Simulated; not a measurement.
## Band gap of GaS/GaS (GaSe type bilayer) from density functionals to GW

Wanted: a ladder of band gaps for GaS/GaS (GaSe type bilayer), cheapest first.

Calculated with an electronic-structure code; density functionals, hybrids and G0W0, plane waves, PAW.

## Step 1: The starting structure

The cell holds 8 atoms: 4 Ga and 4 S. Its edges and angles: a = 3.593 Å, b = 3.593 Å, c = 47.900 Å, α = 90.0°, β = 90.0°, γ = 120.0°. Regions: layer 1 (GaS), 4 atoms (2 Ga and 2 S); layer 2 (GaS), 4 atoms (2 Ga and 2 S). Vacuum lies along c.

The structure was relaxed with PBE-D3(BJ). The runs that relaxed it are not among those shown. The Coulomb interaction is cut off across the vacuum.

## Step 2: PBE on the 6×6×1 mesh

Levels along a band path, at the cheap level, show where the edges lie and whether the meshes to come will hold them.

This step: DFT, PBE, plane waves, PAW; PAW set soft_1.

input.yaml reads:

```yaml
crystal:
  lattice:
    - [3.5934409483, 0.0, 0.0]
    - [-1.7967204741, 3.1120111482, 0.0]
    - [0.0, 0.0, 47.9]
  atoms:
    - { symbol: Ga, position: [0.3333333333, 0.6666666667, 0.4452437401] }
    - { symbol: Ga, position: [0.3333333333, 0.6666666667, 0.3941077785] }
    - { symbol: S, position: [0.6666666667, 0.3333333333, 0.467930262] }
    - { symbol: S, position: [0.6666666667, 0.3333333333, 0.3713226345] }
    - { symbol: Ga, position: [0.6666666667, 0.3333333333, 0.605892803] }
    - { symbol: Ga, position: [0.6666666667, 0.3333333333, 0.554759299] }
    - { symbol: S, position: [0.0, 0.0, 0.6286773655] }
    - { symbol: S, position: [0.0, 0.0, 0.5320610374] }
  periodic: [true, true, false]
kpoints:
  mp_grid: { grid: [6, 6, 1] }
  band_path:
    path:
      - [0, 0, 0]
      - [0.5, 0, 0]
      - [0.3333333333333, 0.3333333333333, 0]
      - [0, 0, 0]
    npoints: 10
hamiltonian:
  xc: pbe
  pseudopotentials: { kind: paw, paw: { folder: soft_1 } }
scf:
  occupations: { method: fermi_dirac, width: 0.02 }
  n_extra_bands: 6
output:
  eigenvalues: true
  write_density: true
  write_potential: true
  elf: true
  volumetric_format: npy
```

Run with:

```sh
dft run input.yaml --threads 4 --pin off --max-ram 17510MiB --backend cpu --events-out ev --progress --plain --runs-dir out
```

Numbers of over 12 decimals in the logs are rounded to 6 here.

Output:

```text
scf.n_extra_bands = 6 over 38 filled bands (N_el = 76.0): the run solves 44 bands
Engine: dft, aarch64-unknown-linux-gnu
Pseudopotentials: kind: paw
Pseudopotential: Ga, paw, valence charge 13, recommended cutoff 420 eV (normal), soft_1/Ga.paw
Pseudopotential: S, paw, valence charge 6, recommended cutoff 420 eV (normal), soft_1/S.paw
Functional definition: PBE
  parameter kappa = 0.804
  parameter beta = 0.066725
  exchange = pbe_x(kappa = kappa, mu = beta*pi^2/3)
  correlation = pbe_c(beta = beta)
Crystal: 8 atoms, lattice volume = 535.657 Å³
Basis set: ecut = 420 eV, 10277 PW (Γ)
Bands: 44, of which v1, the nominal top of the filled ones, is band 38 counted from 1 (37 counted from 0)
Symmetry: 6 space group operations
Space group: P3m1 (ITA 156), of the structure as read, at distance tolerance 8.1e-5 Å
k-points: 7 of 36 (time reversal used)
Non-local potential: Ga, projectors of the file, l = 0: 2, l = 1: 2, l = 2: 3, l = 3: 1
Non-local potential: S, projectors of the file, l = 0: 2, l = 1: 2, l = 2: 1
PAW form: soft (Blöchl's): semilocal exchange-correlation on the pseudo side does not see the compensation charge
PAW one-centre angular grid: Ga, 590 points (default); XC on 64 Gauss nodes
PAW one-centre angular grid: S, 110 points (default); XC on 64 Gauss nodes
Initial density: superposition of atomic densities (neutral atoms: chi_scale 0, normalization atom)
Initial wavefunctions: pseudopotential atomic-orbital guess
Functional: x = pbe(κ = 0.804, μ = 0.219515), c = pbe(β = 0.066725)
SCF iter   1: F=—  HF=-18746.399387 eV  |F-HF|=—  |Δ(HF+E_count)|=         —  Δρ=2.50e-2  dr2=3.81e0  ethr=3.10e-3  ⟨swp⟩=12.6  Hψ=1829  notcnv=0
preconditioner: auto → Resta (q_TF=auto, 1.970 Å⁻¹)  ε∞=2.1  [insulator: Δε(μ)=2.344 eV  Ē_g=13.324 eV  σ=0.020 eV  W_gap=1.00  n_scr=30 (ndim 8)  ℏωp=14.0 eV  f_vac=0.666  D(μ)=0.00/eV (n_scr^D=0)  ε∞_Penn≈2.1  vacuum switching on, ρ_ref=1.3e-2 e/Å³]
SCF iter   2: F=—  HF=-18745.589114 eV  |F-HF|=—  |Δ(HF+E_count)|=   8.10e-1  Δρ=1.31e-2  dr2=7.37e-1  ethr=3.10e-3  ⟨swp⟩=5.0  Hψ=818  notcnv=0  defer=14
SCF iter   3: F=—  HF=-18745.535835 eV  |F-HF|=—  |Δ(HF+E_count)|=   5.33e-2  Δρ=5.74e-3  dr2=1.59e-1  ethr=9.70e-4  ⟨swp⟩=4.6  Hψ=708  notcnv=0  defer=14
SCF iter   4: F=—  HF=-18745.527800 eV  |F-HF|=—  |Δ(HF+E_count)|=   8.04e-3  Δρ=1.59e-3  dr2=9.11e-3  ethr=2.09e-4  ⟨swp⟩=3.6  Hψ=707  notcnv=0  defer=14
SCF iter   5: F=—  HF=-18745.528883 eV  |F-HF|=—  |Δ(HF+E_count)|=   1.08e-3  Δρ=4.74e-4  dr2=3.92e-3  ethr=1.20e-5  ⟨swp⟩=3.0  Hψ=782  notcnv=0  defer=14
SCF iter   6: F=—  HF=-18745.528145 eV  |F-HF|=—  |Δ(HF+E_count)|=   7.38e-4  Δρ=2.08e-4  dr2=5.56e-4  ethr=5.16e-6  ⟨swp⟩=2.4  Hψ=591  notcnv=0  defer=14
SCF iter   7: F=—  HF=-18745.528185 eV  |F-HF|=—  |Δ(HF+E_count)|=   3.97e-5  Δρ=1.05e-4  dr2=9.32e-5  ethr=7.32e-7  ⟨swp⟩=3.4  Hψ=601  notcnv=0  defer=14
SCF iter   8: F=—  HF=-18745.528334 eV  |F-HF|=—  |Δ(HF+E_count)|=   1.49e-4  Δρ=3.63e-5  dr2=1.35e-5  ethr=1.23e-7  ⟨swp⟩=2.7  Hψ=622  notcnv=0  defer=14
SCF iter   9: F=—  HF=-18745.528347 eV  |F-HF|=—  |Δ(HF+E_count)|=   1.32e-5  Δρ=2.64e-5  dr2=4.11e-5  ethr=1.78e-8  ⟨swp⟩=2.9  Hψ=694  notcnv=0  defer=14  recentre
SCF iter  10: F=—  HF=-18745.528342 eV  |F-HF|=—  |Δ(HF+E_count)|=   4.48e-6  Δρ=4.61e-6  dr2=2.08e-7  ethr=1.78e-8  ⟨swp⟩=2.4  Hψ=374  notcnv=0  defer=14
SCF iter  11: F=-18745.528343 eV  HF=-18745.528343 eV  |F-HF|=2.08e-8  |Δ(HF+E_count)|=   2.14e-7  Δρ=2.22e-6  dr2=2.94e-8  ethr=1.32e-10  ⟨swp⟩=15.7  Hψ=1469  notcnv=0
SCF 1 converged in 11 iterations: F = -18745.528343 eV  dr2 = 2.94e-8
[...]
NSCF: frozen V_eff on 31 k-points
WARN: The output density's exchange-correlation potential varies sharply where the density is thin. Do not read a vacuum level from v_tot or v_xc, or from such a field of the output density. On a cell that repeats whose density bears no net charge and no dipole along the vacuum's axis use v_es (v_loc + v_h of the components); under efield.dipole_correction with no amplitude use v_es + v_field, which holds any externa [...]
SCF converged after 11 iterations
Free energy (F): -18745.528343 eV
Harris-Foulkes:  -18745.528343 eV  (|F-HF|=2.08e-8)
Internal energy: -18745.528343 eV  (E = F + TS)
E sigma→0 (E₀):  -18745.528343 eV
Fermi energy:    -4.910259 eV
--- Per-component energies (eV) ---
  E_band       = -1219.088473
  E_kinetic    = 867.845075
  E_local      = -340301.543326  (includes V_loc(G=0)·N_el)
  E_nonlocal   = -233.490263
  E_hartree    = 170333.939380
  E_xc         = -607.605172
  E_vxc        = -552.844183  (∫ρ·V_xc dr)
  E_paw        = -10400.398899  (= ΣΔE_a)
  E_vpaw       = -1666.962320  (= ΣTr[D̂ρ^β])
  E_aug_tail   = -0.000846  (compensation charges beyond the density's cutoff)
  E_ewald      = 161595.725708
  E_smearing   = -0.000000  (= −TS)
  E_closure    = 0.000000  (closes the sum)
  Σ components = -18745.528343   (vs F -18745.528343, Δ=0.00e0)
--- Band table (eV; the first three rows and the last of 7) ---
  k-point 0: bands = [... 34 lower, -6.9853, -6.9853, -6.6817, -5.9587, -3.7870, -3.4097, -2.6595, -2.5853, ... 2 higher]
  k-point 1: bands = [... 34 lower, -7.3772, -7.3244, -6.4452, -5.9874, -2.7804, -2.6629, -2.3795, -2.3100, ... 2 higher]
  k-point 2: bands = [... 34 lower, -7.9634, -7.8925, -6.7738, -6.6392, -3.6158, -3.3994, -3.1040, -2.9719, ... 2 higher]
  k-point 6: bands = [... 34 lower, -7.9208, -7.8506, -7.6234, -7.5291, -3.5627, -3.5064, -2.3891, -2.3827, ... 2 higher]
```

Run time: 28 s. Hardware: 4 threads of Arm Neoverse N1, shared host; peak memory 1.1 GiB.

In the SCF lines HF is the Harris–Foulkes energy and dr2 the Hartree energy of the density residual, in eV; the loop may stop once dr2 is under the threshold and the program's other checks hold. Hψ counts applications of the Hamiltonian.

Numbers from this step:

```
filled bands                    : 38
gap                             : 2.073 eV
valence top at                  : k = (0.100, 0.000, 0.000)
conduction bottom at            : M
least direct gap                : 2.172 eV
cell height                     : 47.90 Å
thickness between outer atoms   : 12.33 Å
ionisation potential (top face) : 5.924 eV
electron affinity (top face)    : 3.850 eV
```

The gap is indirect, with the least direct gap 0.10 eV higher.

## Step 3: PBE+SOC on the 6×6×1 mesh

Spin-orbit coupling can split or shift the edges; a non-collinear run measures by how much.

This step: DFT, PBE with spin-orbit coupling, plane waves, PAW; PAW set soft_1.

input.yaml, the sections that differ from step 2:

```yaml
kpoints:
  mp_grid: { grid: [6, 6, 1] }
  band_path:
    path:
      - [0.0, 0.0, 0.0]
      - [0.5, 0.0, 0.0]
      - [0.3333333333, 0.3333333333, 0.0]
      - [0.1, 0.0, 0.0]
    npoints: 1
hamiltonian:
  xc: pbe
  pseudopotentials: { kind: paw_fr, paw: { folder: soft_1 } }
scf:
  occupations: { method: fixed }
  n_extra_bands: 12
magnetization:
  noncollinear: true
  spin_orbit: true
# crystal, output: as in step 2
```

Output:

```text
[...]
non-collinear run that drives no moment, with spin-orbit: no starting moment large enough to seed its density (crystal.atoms[].spin), no starting occupations that ask for one, no magnetisation constraint and no magnetic field, so the semilocal B_xc is pinned to zero
Crystal: 8 atoms, lattice volume = 535.657 Å³
Basis set: ecut = 420 eV, 10277 PW (Γ)
Bands: 88, of which v1, the nominal top of the filled ones, is band 76 counted from 1 (75 counted from 0)
Symmetry: 6 space group operations + 6 with time reversal
[...]
k-points: 7 of 36 (time reversal used)
Projection manifold: j_resolved (fully-relativistic pseudo-atomic orbitals)
[...]
site 3: m = (+0.0000, +0.0000, +0.0000) μB, |m| = 0.0000 μB  (R = 0.97 Å)
  site 4: m = (+0.0000, +0.0000, +0.0000) μB, |m| = 0.0000 μB  (R = 0.97 Å)
  site 5: m = (+0.0000, +0.0000, +0.0000) μB, |m| = 0.0000 μB  (R = 0.97 Å)
  site 6: m = (+0.0000, +0.0000, +0.0000) μB, |m| = 0.0000 μB  (R = 0.97 Å)
  site 7: m = (+0.0000, +0.0000, +0.0000) μB, |m| = 0.0000 μB  (R = 0.97 Å)
Free energy (F): -18745.870467 eV
[...]
Internal energy: -18745.870467 eV  (E = F + TS)
E sigma→0 (E₀):  -18745.870467 eV
Fermi energy:    -5.956429 eV
[...]
--- Band table (eV; the first three rows and the last of 7) ---
  k-point 0: bands = [... 72 lower, -6.6763, -6.6763, -5.9564, -5.9564, -3.7864, -3.7864, -3.4094, -3.4094, ... 8 higher]
  k-point 1: bands = [... 72 lower, -6.4441, -6.4437, -5.9869, -5.9861, -2.7804, -2.7794, -2.6630, -2.6624, ... 8 higher]
  k-point 2: bands = [... 72 lower, -6.7743, -6.7719, -6.6398, -6.6373, -3.6159, -3.6156, -3.3998, -3.3989, ... 8 higher]
  k-point 6: bands = [... 72 lower, -7.6335, -7.6136, -7.5355, -7.5226, -3.5724, -3.5517, -3.5154, -3.4961, ... 8 higher]
[key lines of the parts left out:]
SCF converged after 11 iterations
Magnetization: |M| = 0.0000 μB,  M = (+0.0000, +0.0000, +0.0000) μB
```

Wall time 2 min (4 threads); peak memory 3.4 GiB.

This step gave:

* gap: 2.072 eV
* valence top at: k = (0.100, 0.000, 0.000)
* conduction bottom at: M
* least direct gap: 2.170 eV
* cell height: 47.90 Å
* thickness between outer atoms: 12.33 Å
* ionisation potential (top face): 5.922 eV
* electron affinity (top face): 3.850 eV

The gap is that of PBE.

## Step 4: HSE06 on the 6×6×1 mesh

HSE06 mixes in a quarter of exact exchange at short range. Exchange couples all pairs of k points, which makes a full band path dear, so levels are read on the mesh and at chosen points.

This step: DFT, HSE06, plane waves, PAW; PAW set soft_1.

input.yaml: that of step 3 with these lines changed.

```diff
@@ -25,10 +25,7 @@
 hamiltonian:
-  xc: pbe
-  pseudopotentials: { kind: paw_fr, paw: { folder: soft_1 } }
+  xc: hse06
+  pseudopotentials: { kind: paw, paw: { folder: soft_1 } }
 scf:
   occupations: { method: fixed }
-  n_extra_bands: 12
-magnetization:
-  noncollinear: true
-  spin_orbit: true
+  n_extra_bands: 6
 output:
```

Output:

```text
[...]
davidson cushion auto → on  (no smearing: the cushion is to keep the highest requested band from converging to the state above it; pin scf.eigensolver.cushion to override)
Crystal: 8 atoms, lattice volume = 535.657 Å³
Basis set: ecut = 420 eV, 10277 PW (Γ)
Bands: 44, of which v1, the nominal top of the filled ones, is band 38 counted from 1 (37 counted from 0)
[... 1 set-up line as in the run before ...]
[...]
k-points: 7 of 36 (time reversal used)
[...]
k-point 0: bands = [... 34 lower, -7.6784, -7.6784, -7.2936, -6.5241, -3.3633, -2.9872, -2.2415, -2.1654, ... 2 higher]
  k-point 1: bands = [... 34 lower, -8.1026, -8.0454, -7.0637, -6.5768, -2.3082, -2.1965, -2.0166, -1.9224, ... 2 higher]
  k-point 2: bands = [... 34 lower, -8.7435, -8.6665, -7.4073, -7.2650, -3.4113, -3.1786, -2.6718, -2.5416, ... 2 higher]
  k-point 6: bands = [... 34 lower, -8.7381, -8.6780, -8.2940, -8.2138, -3.4366, -3.3867, -1.8889, -1.8887, ... 2 higher]
  the weakly bound empty levels are not read free of the cell's end (exact_exchange)
[key lines of the parts left out:]
Free energy (F): -18749.882849 eV
Fermi energy:    -6.524092 eV
```

Run time: 7.6 min. Hardware: 4 threads; peak memory 9.1 GiB.

This step gave:

```
gap                             : 2.814 eV
valence top at                  : k = (0.100, 0.000, 0.000)
conduction bottom at            : M
least direct gap                : 3.161 eV
ionisation potential (top face) : 6.505 eV
electron affinity (top face)    : 3.691 eV
```

The gap stands +0.74 eV against PBE.

## Step 5: G0W0@PBE, 6×6×1 mesh, 496 empty bands, screening to 55 eV, PAW set soft_1 files

Now the one-shot GW correction: screening in the RPA, then the self-energy of the levels asked for. This step takes PAW set soft_1 files.

This step: G0W0 on PBE, plane waves, PAW; PAW set soft_1.

input.yaml: that of step 4 with these lines changed.

```diff
@@ -17,11 +17,4 @@
   mp_grid: { grid: [6, 6, 1] }
-  band_path:
-    path:
-      - [0.0, 0.0, 0.0]
-      - [0.5, 0.0, 0.0]
-      - [0.3333333333, 0.3333333333, 0.0]
-      - [0.1, 0.0, 0.0]
-    npoints: 1
 hamiltonian:
-  xc: hse06
+  xc: pbe
   pseudopotentials: { kind: paw, paw: { folder: soft_1 } }
@@ -29,8 +22,8 @@
   occupations: { method: fixed }
-  n_extra_bands: 6
-output:
-  eigenvalues: true
-  write_density: true
-  write_potential: true
-  elf: true
-  volumetric_format: npy
+  convergence: { dr2_threshold: 1.0e-10 }
+gw:
+  n_empty_bands: 496
+  ecut_chi: 55.0
+  qp_bands: [v2, c2]
+  qp_kpoints: band_edges
+  screening: { model: contour_deformation }
```

Output:

```text
[...]
Crystal: 8 atoms, lattice volume = 535.657 Å³
Basis set: ecut = 420 eV, 10277 PW (Γ)
Bands: 46, of which v1, the nominal top of the filled ones, is band 38 counted from 1 (37 counted from 0)
[... 1 set-up line as in the run before ...]
[...]
k-points: 7 of 36 (time reversal used)
[...]
1    40     -2.6629   -10.3523    -3.6392   -14.9878  0.7753    -1.6495    -1.6667  root
[...]
6    37     -7.6236   -15.8717     1.8044   -13.4309  0.7625    -8.2674    -8.2599  root
     6    38     -7.5291   -16.4498     1.9527   -13.8951  0.7587    -8.1378    -8.1311  root
     6    39     -3.5627    -7.3657    -3.2705   -11.0550  0.7885    -3.1414    -3.1439  root
     6    40     -3.5065    -7.4342    -3.2758   -11.1301  0.7877    -3.0839    -3.0864  root
[key lines of the parts left out:]
SCF converged after 15 iterations
Free energy (F): -18745.528343 eV
Fermi energy:    -5.958813 eV
```

Run time: 19 min. Hardware: 4 threads; peak memory 6.9 GiB; 75 min of CPU time.

Numbers from this step:

* bands summed: 534
* plane waves in the screening matrix: 489
* G0W0 gap on the mesh: 3.065 eV
* k of the valence top: 0, 0, 0
* k of the conduction bottom: 0, -0.5, 0
* starting gap on the mesh: 2.102 eV
* least direct G0W0 gap on the computed points: 3.488 eV

The gap on the mesh goes from 2.10 eV to 3.06 eV, a correction of +0.96 eV. Between the two edge states, bare exchange in place of the xc potential would open the gap by 5.83 eV, and correlation takes back 4.86 eV. The start differs from the 2.07 eV found before because this mesh misses an edge.

## Step 6: Gap and cost by level

Times are wall times on 4 threads of Arm Neoverse N1, shared host, good to a factor of about two. G0W0 rows are gaps on the mesh, lowered by the amount that the mesh misses the start's edges, a rough step that assumes the same correction there, and left as they are where G0W0 moved an edge. Each GW time includes its own self-consistent start, and the row with a band path holds that path's cost.

| level | mesh | empty bands, cutoff | gap (eV) | least direct gap (eV) | time |
| --- | --- | --- | --- | --- | --- |
| PBE | 6×6×1 | - | 2.07 | 2.17 | 28 s |
| PBE+SOC | 6×6×1 | - | 2.07 | 2.17 | 2 min |
| HSE06 | 6×6×1 | - | 2.81 | 3.16 | 7.6 min |
| G0W0@PBE | 6×6×1 | 496, 55 eV | 3.04 | - | 19 min |

## Step 7: Summary of results

```yaml
pbe: 2.07 eV
pbe_soc: 2.07 eV
hse06: 2.81 eV
g0w0_pbe: 3.04 eV (534 bands)
how_g0w0_is_read: gap on the mesh, lowered by the amount that the mesh misses the start's edges, a rough step that assumes the same correction there
known_limits: not at the basis limit; coarse mesh for a sheet; no spin-orbit coupling
```

In words: The lowest rung within 0.25 eV of G0W0@PBE is HSE06 (2.81 eV). Of the functionals, HSE06 lies nearest G0W0@PBE (−0.22 eV), at 0.39 times its time. Spin-orbit coupling changes the PBE gap by −0.001 eV; only rows marked SOC hold it. Bands and cutoff are finite, so the gap is not at the basis limit. The miss can reach some tenths of an eV and take either sign; the mesh is an error of its own. The mesh in the plane is coarse for a sheet; gap and any exciton binding can still move on denser ones.

[Paths, hosts, dates, memory and timing lines, banners, echoed tables and standing remarks are left out of the program output.]

[Logs are printed without paths, hosts, clocks, repeated set-up lines and the standing remarks that a program may print on its own settings, such as how far it seeks lower states.]

[Runs of the session that timed out or met a known fault of the program may be left out.]

[Cells called generated may have been cut or substituted from an entry of the Crystallography Open Database or the Materials Project.]

[Hosts, paths, dates, database ids (printed as entryN), source tags and the programs' standing remarks are cut or masked in the printed files.]
